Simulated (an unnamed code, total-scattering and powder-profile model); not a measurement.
**A powder scan of Sn4B2CN**

Simulated profile: kinematic lines, pseudo-Voigt shape with a Gaussian part from the instrument and a Lorentzian part 0.9λ/(D cos θ) + 4ε tan θ from the sample; no absorption or asymmetry.

Set-up: X-rays of λ = 0.3542 Å; 2° to 16° in steps of 0.003°; instrument width H² = U tan²θ + V tan θ + W with U = 0.00278, V = -7.28e-05, W = 0.000185 deg²; strongest peak 3000 counts, Poisson noise, background 1 % of it at low angle. The phase is pure Sn4B2CN. The structure is made up (other elements in a known structure type) and was relaxed with DFT (PBE) in that symmetry; it need not be stable. Peaks picked from the smoothed scan:

```tsv
2θ (°)	height	FWHM (°)
3.392	2.8	0.057
6.782	53.5	0.055
6.879	43.1	0.039
7.086	100.0	0.065
8.558	91.0	0.064
9.664	34.8	0.067
10.186	1.1	0.040
10.927	21.6	0.073
11.930	34.3	0.074
12.296	1.8	0.060
13.739	50.3	0.087
13.884	14.7	0.037
14.700	13.5	0.079
15.241	5.7	0.057
15.374	6.9	0.083
15.699	1.2	0.064
```

Picked widths are read at half the prominence, so those of peaks with close neighbours or at the end of the range are artefacts.

Q: What cell do the peaks give, and how far can it be trusted?

On hexagonal axes (1/d² = 4(h² + hk + k²)/(3a²) + l²/c²) the peaks free of neighbours at other d are 3.392° = 002, 7.086° = 101, 8.558° = 103, 9.664° = 104, 10.927° = 105, 11.930° = 110, 14.700° = 203. Least squares on the picked positions gives a = 3.4085 Å, c = 11.9778 Å, r.m.s. 0.0011° in 2θ. The other picked peaks are weak, overlap or lie at the end of the range, and are left out of the fit.

The simulation used a = 3.4084 Å, c = 11.9770 Å in P-3m1, with crystallites of 40 nm and microstrain 0.001; 21 lines above 0.2 % of the strongest lie in the range and 16 maxima were picked. The fitted edges miss the true ones by up to 0.0009 Å.

In the true structure no condition holds for general hkl: the lattice is primitive. The space group sets no further condition on zones or rows. Absences alone leave P3, P-3, P312, P321, P3m1, P31m, P-31m, P-3m1, P6, P-6, P6/m, P622, P6mm, P-6m2, P-62m and P6/mmm; intensities must choose among them. The listed lines don't settle it: they also obey conditions that the true group lacks (for one, hhl: l=2n), since the lines that break them are weak, overlapped or out of range. Groups such as P31c, P-31c, P6_3mc, P-62c, P6_3/mmc, P6_3, P6_3/m and P6_322, each with conditions of its own, can't be excluded from this list.

Measured cost: 29 s on 4 threads of Intel Xeon Platinum 8559C (Emerald Rapids), shared host (unnamed code, cell relaxation, PBE, Sn4B2CN, 8 atoms, k-mesh 10×10×2, cutoff 420 eV).

[Logs are printed without paths, hosts, clocks, repeated set-up lines and the standing remarks that a program may print on its own settings, such as how far it seeks lower states.]

[A formula made up here can match a known compound.]
